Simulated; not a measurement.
# Charge trapping in a frame of liquid ZrO2 from 3073 K (114 atoms), part 3 of 4

Does an extra electron or hole in a frame of liquid ZrO2 from 3073 K (114 atoms) stay spread out, or do the atoms trap it?

Kohn-Sham DFT, r2SCAN, PAW (set soft_2), plane waves.

The cell: 76 O and 38 Zr. The network of bonds at the start is that of the classical potential that made the cell. Sampling is at Γ alone, for a cell whose shortest periodic width is 12 Å. The liquid is relaxed first.

So far. Step 3 (Relaxation): The relaxation converged after 25 steps, 38.0 eV below its start, with a largest force component of 0.030 eV/Å. Step 5 (An extra electron, atoms held): An extra electron, atoms held: the energy stands 11.0 eV above that of the reference, with a moment of 1.00 μB.

## (6) An extra electron, atoms relaxed

The atoms now respond to the charge; the energy gained comes from screening by the atoms, from trapping if the charge localises, and from any strain left in the reference.

Input file input.yaml:

```yaml
crystal:
  lattice:
    - [11.82667, 0.0, 0.0]
    - [0.0, 11.82667, 0.0]
    - [0.0, 0.0, 11.82667]
  atoms:
    [... the 114 atom lines of step 4 ...]
total_charge: -1
kpoints:
  mp_grid: { grid: [1, 1, 1] }
hamiltonian:
  xc: r2scan
scf:
  occupations: { method: fermi_dirac, width: 0.01 }
  lower_state_search: "off"
output:
  forces: true
magnetization:
  spin_polarized: true
  initial_magnetization: 1
relax:
  f_tol: 0.05
  max_steps: 90
```

The run is started by

```console
$ dft run input.yaml --threads 4 --pin off --max-ram 15872MiB --backend cpu --events-out ev --progress --plain --runs-dir out
```

Numbers of over 12 decimals in the logs are rounded to 6 here.

What it wrote:

```text
[...]
Crystal: 114 atoms, lattice volume = 1654.198 Å³
Basis set: ecut = 500 eV, 41923 PW (Γ), exchange–correlation on 360×360×360 points (64 copies of the dense FFT grid, shifted against one another)
Bands: 571, of which v1, the nominal top of the filled ones, is band 457 counted from 1 (456 counted from 0)
Symmetry: 1 space group operations
[...]
k-points: 1
[...]
Starting moments: Σ|m| = 1 μB on 114 of 114 sites
[...]
SCF iter   1: F=-202789.968696 eV  HF=-202813.154619 eV  |F-HF|=2.32e1  |Δ(HF+E_count)|=         —  Δρ=2.82e-2 (↑2.78e-2 ↓2.82e-2)  dr2=6.44e1  dr2_τ=2.74e0  dr2_m=3.93e-2  M=1.000 μB ∫|m|=1.056 μB  β_m=1.00  ethr=3.10e-3  ⟨swp⟩=5.0  Hψ=3786  notcnv=0  defer=168
[...]
SCF iter  21: F=-202810.247320 eV  HF=-202810.247320 eV  |F-HF|=3.93e-7  |Δ(HF+E_count)|=   4.31e-7  Δρ=7.84e-6 (↑7.84e-6 ↓6.89e-6)  dr2=4.83e-6  dr2_τ=7.09e-8  dr2_m=1.79e-7  M=1.000 μB ∫|m|=1.157 μB  ethr=3.26e-9  ⟨swp⟩=1.0  Hψ=2998  notcnv=0
SCF 1 converged in 21 iterations: F = -202810.247320 eV  dr2 = 4.83e-6
[...]
relax step   1: F+E_penalty+E_count = -202810.24731992 eV  Δ(F+E_penalty+E_count) = +0.000e0 eV  max|allowed force component| = 5.496e-1 eV/Å  Δτ_max = 0.0000 Å  (21 SCF iters, dr2 threshold 6.25e-5 eV, accepted)
[... from here on, the SCF cycles and remarks between the steps are left out ...]
relax step   2: F+E_penalty+E_count = -202810.33165424 eV  Δ(F+E_penalty+E_count) = -8.433e-2 eV  max|allowed force component| = 2.494e-1 eV/Å  Δτ_max = 0.0397 Å  (14 SCF iters, dr2 threshold 1.89e-5 eV, accepted)
relax step   3: F+E_penalty+E_count = -202810.35909042 eV  Δ(F+E_penalty+E_count) = -2.744e-2 eV  max|allowed force component| = 2.295e-1 eV/Å  Δτ_max = 0.0154 Å  (13 SCF iters, dr2 threshold 3.89e-6 eV, accepted)
relax step   4: F+E_penalty+E_count = -202810.12937989 eV  Δ(F+E_penalty+E_count) = +2.297e-1 eV  max|allowed force component| = 6.509e-1 eV/Å  Δτ_max = 0.2000 Å  (12 SCF iters, dr2 threshold 1.09e-5 eV, rejected (line search))
relax step   5: F+E_penalty+E_count = -202810.38887152 eV  Δ(F+E_penalty+E_count) = -2.978e-2 eV  max|allowed force component| = 2.009e-1 eV/Å  Δτ_max = 0.0371 Å  (16 SCF iters, accepted)
relax step   6: F+E_penalty+E_count = -202810.35771993 eV  Δ(F+E_penalty+E_count) = +3.115e-2 eV  max|allowed force component| = 5.360e-1 eV/Å  Δτ_max = 0.0779 Å  (10 SCF iters, dr2 threshold 3.09e-5 eV, rejected (line search))
relax step   7: F+E_penalty+E_count = -202810.41640768 eV  Δ(F+E_penalty+E_count) = -2.754e-2 eV  max|allowed force component| = 1.690e-1 eV/Å  Δτ_max = 0.0347 Å  (14 SCF iters, accepted)
relax step   8: F+E_penalty+E_count = -202810.42302766 eV  Δ(F+E_penalty+E_count) = -6.620e-3 eV  max|allowed force component| = 2.630e-1 eV/Å  Δτ_max = 0.0487 Å  (9 SCF iters, dr2 threshold 2.02e-5 eV, accepted)
relax step   9: F+E_penalty+E_count = -202810.44288891 eV  Δ(F+E_penalty+E_count) = -1.986e-2 eV  max|allowed force component| = 1.192e-1 eV/Å  Δτ_max = 0.0215 Å  (6 SCF iters, dr2 threshold 4.89e-5 eV, accepted)
relax step  10: F+E_penalty+E_count = -202810.45312372 eV  Δ(F+E_penalty+E_count) = -1.023e-2 eV  max|allowed force component| = 7.485e-2 eV/Å  Δτ_max = 0.0213 Å  (9 SCF iters, dr2 threshold 2.92e-6 eV, accepted)
relax step  11: F+E_penalty+E_count = -202810.45843174 eV  Δ(F+E_penalty+E_count) = -5.308e-3 eV  max|allowed force component| = 1.350e-1 eV/Å  Δτ_max = 0.0516 Å  (12 SCF iters, accepted)
relax step  12: F+E_penalty+E_count = -202810.46165087 eV  Δ(F+E_penalty+E_count) = -3.219e-3 eV  max|allowed force component| = 6.036e-2 eV/Å  Δτ_max = 0.0151 Å  (6 SCF iters, dr2 threshold 7.18e-6 eV, accepted)
relax step  13: F+E_penalty+E_count = -202810.37383926 eV  Δ(F+E_penalty+E_count) = +8.781e-2 eV  max|allowed force component| = 3.636e-1 eV/Å  Δτ_max = 0.1459 Å  (13 SCF iters, rejected (line search))
relax step  14: F+E_penalty+E_count = -202810.46331773 eV  Δ(F+E_penalty+E_count) = -1.667e-3 eV  max|allowed force component| = 1.954e-2 eV/Å  Δτ_max = 0.0158 Å  (13 SCF iters, accepted)
[...]
SCF iter   2: F=-202810.463318 eV  HF=-202810.463318 eV  |F-HF|=2.99e-8  |Δ(HF+E_count)|=   1.13e-8  Δρ=5.22e-7 (↑5.21e-7 ↓5.22e-7)  dr2=2.51e-8  dr2_τ=1.85e-10  dr2_m=1.59e-11  M=1.000 μB ∫|m|=1.090 μB  ethr=4.02e-12  ⟨swp⟩=2.5  Hψ=2064  notcnv=0
SCF 15 converged in 2 iterations: F = -202810.463318 eV  dr2 = 2.51e-8
SCF converged after 2 iterations
Stability not checked: this state was not tested for a lower state beside it, because the mixer in use, unlike msr1, does not test its closes by its own steps (another_mixer; see scf.mixing.algorithm and scf.lower_state_search)
Magnetization: 1.0000 μB (457.0000 up, 456.0000 down)
Absolute magnetization: 1.1029 μB (∫|ρ↑−ρ↓|, with the PAW one-centre terms)
[...]
Per-site moments (μB) at R_I (Å): [(1.5794776769378652e-6, 0.809461), (-0.00319777, 0.875306), (2.2567673122193024e-5, 0.807795), (0.000245842, 0.881476), (3.7146625139636893e-6, 0.848966), [...]
Free energy (F): -202810.463318 eV
[...]
Internal energy: -202810.463318 eV  (E = F + TS)
E sigma→0 (E₀):  -202810.463318 eV
Fermi energy:    10.693541 eV
[...]
--- Forces (eV/Å), atoms counted from 1 ---
  atom   1  O      0.00261174    -0.00130154    -0.00067530
  atom   2  O      0.00787970    -0.01052768    -0.00517985
  atom   3  O     -0.00004703     0.00242176     0.00153626
  atom   4  O     -0.00120811     0.00282022    -0.00171464
  atom   5  O     -0.01389047     0.00069446    -0.00053808
  atom   6  O      0.00040287    -0.00601725    -0.00056320
  atom   7  O      0.00272104    -0.00219372     0.00066129
  atom   8  O      0.00171678    -0.00354180     0.00181304
  atom   9  O     -0.00003546     0.00057744    -0.00078989
  atom  10  O     -0.00473996    -0.00060915     0.00181995
  atom  11  O      0.00626664    -0.00410531     0.00057680
  atom  12  O      0.00056976    -0.00600645     0.00205449
  atom  13  O     -0.00008623     0.00536909     0.00023172
  atom  14  O     -0.00010687     0.00054997     0.00168309
[...]
atom 113  Zr     0.00301625    -0.00631573    -0.00501627
  atom 114  Zr     0.00102589     0.01013797     0.00942164
  max |Σ_I F_I| component: 4.01e-5 eV/Å
--- Relaxed structure (14 steps of the walk, 11 accepted, 0 SCFs on fresh bases) ---
  F+E_penalty+E_count = -202810.46331773 eV   max|allowed force component| = 1.954e-2 eV/Å
  atoms:
    - { symbol: O, position: [0.673012, 0.695778, 0.382566] }
    - { symbol: O, position: [0.582960, 0.917942, 0.892603] }
    - { symbol: O, position: [0.151859, 0.282973, 0.00907866] }
    - { symbol: O, position: [0.395058, 0.567923, 0.063356] }
[...]
- { symbol: Zr, position: [0.129667, 0.383329, 0.349265] }
```

It took 54 min on 4 threads of Arm Neoverse V1, shared host; peak memory 7.7 GiB.

The relaxation converged after 14 steps, 0.216 eV below its start, with a largest force component of 0.020 eV/Å.

An extra electron, atoms relaxed: the energy stands 10.8 eV above that of the reference, with a moment of 1.00 μB.

## (7) An extra electron, levels at the relaxed geometry

A single point at the new geometry gives levels and spin density.

Input file input.yaml:

```yaml
crystal:
  lattice:
    - [11.82667, 0.0, 0.0]
    - [0.0, 11.82667, 0.0]
    - [0.0, 0.0, 11.82667]
  atoms:
    - { symbol: O, position: [0.67301, 0.69578, 0.38257] }
    - { symbol: O, position: [0.58296, 0.91794, 0.8926] }
    - { symbol: O, position: [0.15186, 0.28297, 0.00908] }
    - { symbol: O, position: [0.39506, 0.56792, 0.06336] }
    - { symbol: O, position: [0.21305, 0.1617, 0.60048] }
    - { symbol: O, position: [0.56453, 0.68971, 0.16096] }
    [... 102 atom lines left out ...]
    - { symbol: Zr, position: [0.60679, 0.76602, 0.79596] }
    - { symbol: Zr, position: [0.0335, 0.17617, 0.05477] }
    - { symbol: Zr, position: [0.33836, 0.01422, 0.13929] }
    - { symbol: Zr, position: [0.77808, 0.18456, 0.92158] }
    - { symbol: Zr, position: [0.2517, 0.09649, 0.44384] }
    - { symbol: Zr, position: [0.12967, 0.38333, 0.34926] }
total_charge: -1
kpoints:
  mp_grid: { grid: [1, 1, 1] }
hamiltonian:
  xc: r2scan
scf:
  occupations: { method: fermi_dirac, width: 0.01 }
  lower_state_search: "off"
output:
  forces: true
  stress: true
  populations: true
  dos:
    method: { smearing: { sigma: 0.15 } }
    de: 0.1
    projected: { site_lists: { O: [O], Zr: [Zr] } }
  eigenvalues: true
  write_density: true
  write_potential: true
  volumetric_format: npy
magnetization:
  spin_polarized: true
  initial_magnetization: 1
```

What it wrote:

```text
[...]
Crystal: 114 atoms, lattice volume = 1654.198 Å³
Basis set: ecut = 500 eV, 41923 PW (Γ), exchange–correlation on 360×360×360 points (64 copies of the dense FFT grid, shifted against one another)
Bands: 571, of which v1, the nominal top of the filled ones, is band 457 counted from 1 (456 counted from 0)
Symmetry: 1 space group operations
[...]
k-points: 1
[...]
Starting moments: Σ|m| = 1 μB on 114 of 114 sites
[...]
SCF iter   1: F=-202790.580403 eV  HF=-202813.235840 eV  |F-HF|=2.27e1  |Δ(HF+E_count)|=         —  Δρ=2.81e-2 (↑2.80e-2 ↓2.81e-2)  dr2=6.41e1  dr2_τ=2.73e0  dr2_m=1.14e-1  M=1.000 μB ∫|m|=1.092 μB  β_m=1.00  ethr=3.10e-3  ⟨swp⟩=5.0  Hψ=3778  notcnv=0  defer=170
[...]
SCF iter   2: F=-202803.575575 eV  HF=-202807.857080 eV  |F-HF|=4.28e0  |Δ(HF+E_count)|=         —  Δρ=2.00e-2 (↑2.00e-2 ↓2.00e-2)  dr2=3.03e1  dr2_τ=3.59e-1  dr2_m=7.06e-3  M=1.000 μB ∫|m|=1.114 μB  β_m=0.30  ethr=3.10e-3  ⟨swp⟩=3.0  Hψ=2095  notcnv=0  defer=217
[...]
SCF iter   7: F=-202810.455550 eV  HF=-202810.444787 eV  |F-HF|=1.08e-2  |Δ(HF+E_count)|=   4.74e-2  Δρ=6.36e-4 (↑6.16e-4 ↓6.36e-4)  dr2=2.94e-2  dr2_τ=5.48e-4  dr2_m=3.88e-4  M=1.000 μB ∫|m|=1.081 μB  β_m=1.20  ethr=1.55e-5  ⟨swp⟩=6.5  Hψ=1521  notcnv=0  defer=212
[...]
SCF iter   9: F=-202810.461497 eV  HF=-202810.457708 eV  |F-HF|=3.79e-3  |Δ(HF+E_count)|=   7.87e-3  Δρ=1.86e-4 (↑1.86e-4 ↓1.78e-4)  dr2=5.57e-3  dr2_τ=2.93e-5  dr2_m=3.60e-5  M=1.000 μB ∫|m|=1.090 μB  β_m=1.20  ethr=2.08e-6  ⟨swp⟩=3.5  Hψ=1819  notcnv=0  defer=211  κ⁻¹=5.6e-2(r=2)
[...]
SCF iter  19: F=-202810.463314 eV  HF=-202810.463314 eV  |F-HF|=4.73e-8  |Δ(HF+E_count)|=   2.60e-7  Δρ=8.66e-7 (↑8.64e-7 ↓8.66e-7)  dr2=8.96e-8  dr2_τ=5.94e-10  dr2_m=1.24e-9  M=1.000 μB ∫|m|=1.090 μB  β_m=1.20  ethr=1.10e-11  ⟨swp⟩=18.5  Hψ=9306  notcnv=0  κ⁻¹=1.1e-4(r=8)
SCF iter  20: F=-202810.463314 eV  HF=-202810.463314 eV  |F-HF|=1.41e-8  |Δ(HF+E_count)|=   5.20e-8  Δρ=5.86e-7 (↑5.86e-7 ↓5.54e-7)  dr2=2.43e-8  dr2_τ=3.07e-10  dr2_m=4.50e-10  M=1.000 μB ∫|m|=1.090 μB  ethr=9.82e-12  ⟨swp⟩=5.0  Hψ=6201  notcnv=0
SCF 1 converged in 20 iterations: F = -202810.463314 eV  dr2 = 2.43e-8
[...]
SCF converged after 20 iterations
Magnetization: 1.0000 μB (457.0000 up, 456.0000 down)
Absolute magnetization: 1.1029 μB (∫|ρ↑−ρ↓|, with the PAW one-centre terms)
[...]
Per-site moments (μB) at R_I (Å): [(1.5449419365874297e-6, 0.809436), (-0.00319874, 0.875327), (2.276773442723456e-5, 0.807783), (0.000245816, 0.881443), (3.4659769657262513e-6, 0.848947), [...]
Free energy (F): -202810.463314 eV
[...]
Internal energy: -202810.463314 eV  (E = F + TS)
E sigma→0 (E₀):  -202810.463314 eV
Fermi energy:    10.693670 eV
[...]
Σ components = -202810.463314   (vs F -202810.463314, Δ=0.00e0)
--- Forces (eV/Å), atoms counted from 1 ---
  atom   1  O      0.00335561    -0.00212517    -0.00066422
  atom   2  O      0.00788304    -0.01020403    -0.00470745
  atom   3  O      0.00092617     0.00349727     0.00077864
  atom   4  O     -0.00217832     0.00274864    -0.00230480
[...]
atom 114  Zr    -0.00036170     0.00887746     0.01067214
  max |Σ_I F_I| component: 5.96e-5 eV/Å
--- Stress (GPa, compression-positive) ---
       -7.982239      -0.060442       0.104333
       -0.060442      -6.324479       0.513681
        0.104332       0.513683      -3.665622
  P = ⅓ Tr σ = -5.9908 GPa (-59.908 kbar)
--- Band table (eV) ---
[...]
--- Löwdin populations: 114 sites ---
  site symbol       q [e]    m [muB]
     0      O      6.6741     0.0000
     1      O      6.7541    -0.0031
     2      O      6.6634     0.0001
[...]
113     Zr     10.4271     0.0015
  spilling = 0.004681 (of n_electrons = 913.000000)
```

Run time: 7 min. Hardware: 4 threads; peak memory 7.8 GiB; 28 min of CPU time.

An extra electron, levels at the relaxed geometry: the energy stands 10.8 eV above that of the reference, with a moment of 1.00 μB.

The surroundings of Zr78, which holds the most spin, nearest first, numbered as they follow in the input and with coordinates relative to it.

| atom | x | y | z | distance (Å) | Löwdin charge (e) | moment (μB) |
| --- | --- | --- | --- | --- | --- | --- |
| Zr78 | 0.00 | 0.00 | 0.00 | 0.00 | 1.34 | 0.18 |
| O46 | 0.67 | 0.92 | -1.68 | 2.03 | -0.66 | 0.00 |
| O74 | -1.92 | -0.58 | -0.61 | 2.10 | -0.71 | 0.01 |
| O12 | -0.38 | 0.96 | 1.84 | 2.11 | -0.71 | 0.01 |
| O2 | 1.83 | -0.84 | 0.73 | 2.15 | -0.75 | 0.00 |
| O22 | 0.45 | -1.81 | -1.45 | 2.36 | -0.79 | 0.01 |
| O32 | -1.27 | 2.14 | -0.30 | 2.51 | -0.71 | 0.00 |
| Zr100 | 0.18 | 2.92 | 1.09 | 3.12 | 1.46 | 0.11 |
| O76 | 2.02 | 2.46 | 0.19 | 3.18 | -0.73 | 0.01 |
| Zr104 | -3.16 | 1.15 | -0.49 | 3.39 | 1.53 | 0.02 |
| Zr109 | 2.12 | -2.64 | -0.41 | 3.41 | 1.52 | 0.00 |
| Zr84 | 1.12 | -0.62 | -3.24 | 3.48 | 1.54 | 0.00 |

The distance from Zr78 to O22 changes most, from 2.20 Å in the neutral cell to 2.36 Å.

The levels nearest the highest filled one (over half full), pooled over k-points and spins:

| level less the highest filled one (eV) | occupation |
| --- | --- |
| -3.30 | 1 |
| -3.21 | 1 |
| -3.21 | 1 |
| 0 | 1 |
| 0.702 | 0 |
| 0.706 | 0 |
| 0.798 | 0 |
| 0.801 | 0 |

Spin density in the ac plane at fractional y = 0.298, with atoms of O and Zr within 0.2 Å of it.

Ten even steps from '0' (0.00 e/Å³) to '9' (0.11 e/Å³), each cell a mean:
```
000000000000037500000000000000000
000000000000049600000000000000000
000000000000000000000000000000000
000000000000000000000000000000000
000000000000000000000000000000000
000000000000000000000000000000000
000000000000000000000000000000000
000000000000000000000000000000000
000000000000000000000000000000000
000000000000000000000000000000000
000000000000000000000000000000000
000000000000000000000000000000000
000000000000000000000000000000000
000000000000000000000000000000000
000000000000000000000000000000000
000000000000000000000000000000000
000000000000000000000000000000000
000000000000000000000000000000000
000000000000000000000000000000000
000000000000000000000000000000000
000000000000000000000000000000000
000000000000000000000000000000000
000000000000000000000000000000000
000000000000000000000000000000000
```
Columns run along a (11.8 Å), rows up along c (11.8 Å). Atoms in or near the plane, at fractional coordinates: O at (0.15, 0.01), O at (0.38, 0.07), O at (0.53, 0.38), O at (0.89, 0.64), O at (0.55, 0.62), O at (0.92, 0.95), O at (0.02, 0.45), Zr at (0.40, 0.25), Zr at (0.37, 0.67).

## (8) Neutral at the geometry of the electron

The neutral cell at the new geometry gives the energy of that geometry without the charge.

Input file input.yaml:

```yaml
crystal:
  lattice:
    - [11.82667, 0.0, 0.0]
    - [0.0, 11.82667, 0.0]
    - [0.0, 0.0, 11.82667]
  atoms:
    [... the 114 atom lines of step 7 ...]
kpoints:
  mp_grid: { grid: [1, 1, 1] }
hamiltonian:
  xc: r2scan
scf:
  occupations: { method: fixed }
output:
  forces: true
  stress: true
  populations: true
  dos:
    method: { smearing: { sigma: 0.15 } }
    de: 0.1
    projected: { site_lists: { O: [O], Zr: [Zr] } }
  eigenvalues: true
```

What it wrote:

```text
[...]
Crystal: 114 atoms, lattice volume = 1654.198 Å³
Basis set: ecut = 500 eV, 41923 PW (Γ), exchange–correlation on 360×360×360 points (64 copies of the dense FFT grid, shifted against one another)
Bands: 570, of which v1, the nominal top of the filled ones, is band 456 counted from 1 (455 counted from 0)
Symmetry: 1 space group operations
[...]
k-points: 1
[...]
SCF iter   1: F=—  HF=-202819.177958 eV  |F-HF|=—  |Δ(HF+E_count)|=         —  Δρ=1.46e-2  dr2=4.80e0  dr2_τ=6.66e0  ethr=1.77e-3  ⟨swp⟩=4.0  Hψ=1650  notcnv=0  defer=111
[...]
SCF iter  10: F=—  HF=-202820.617663 eV  |F-HF|=—  |Δ(HF+E_count)|=   6.72e-7  Δρ=4.40e-6  dr2=3.25e-7  dr2_τ=3.74e-8  ethr=1.10e-11  ⟨swp⟩=13.0  Hψ=2889  notcnv=0
SCF iter  11: F=-202820.617663 eV  HF=-202820.617663 eV  |F-HF|=4.63e-8  |Δ(HF+E_count)|=   5.72e-8  Δρ=1.14e-6  dr2=3.16e-8  dr2_τ=2.18e-9  ethr=1.10e-11  ⟨swp⟩=2.0  Hψ=1643  notcnv=0
SCF 1 converged in 11 iterations: F = -202820.617663 eV  dr2 = 3.16e-8
[...]
SCF converged after 11 iterations
Free energy (F): -202820.617663 eV
[...]
Internal energy: -202820.617663 eV  (E = F + TS)
E sigma→0 (E₀):  -202820.617663 eV
Fermi energy:    7.171414 eV
[...]
Σ components = -202820.617663   (vs F -202820.617663, Δ=0.00e0)
--- Forces (eV/Å), atoms counted from 1 ---
  atom   1  O     -0.06131983     0.04262328    -0.00397436
  atom   2  O     -0.81466890     0.47587928    -0.41712482
  atom   3  O      0.12094112    -0.04059574    -0.06460003
  atom   4  O     -0.01623727     0.00984803    -0.07145634
[...]
atom 114  Zr    -0.16688815     0.08231206     0.03018021
  max |Σ_I F_I| component: 8.77e-5 eV/Å
--- Stress (GPa, compression-positive) ---
       -8.223555       0.020215       0.172747
        0.020215      -5.875322       0.761692
        0.172747       0.761692      -3.668145
  P = ⅓ Tr σ = -5.9223 GPa (-59.223 kbar)
--- Band table (eV) ---
[...]
--- Löwdin populations: 114 sites ---
  site symbol       q [e]
     0      O      6.6689
     1      O      6.7436
     2      O      6.6662
[...]
113     Zr     10.4177
  spilling = 0.004664 (of n_electrons = 912.000000)
```

Elapsed: 1.8 min, on 4 threads; peak memory 5.1 GiB.

Neutral at the geometry of the electron: the energy stands 0.630 eV above that of the reference.

[end of part 3 of 4]

[Logs are printed without paths, hosts, clocks, repeated set-up lines and the standing remarks that a program may print on its own settings, such as how far it seeks lower states.]

[Hosts, paths, dates, database ids (printed as entryN), source tags and the programs' standing remarks are cut or masked in the printed files.]
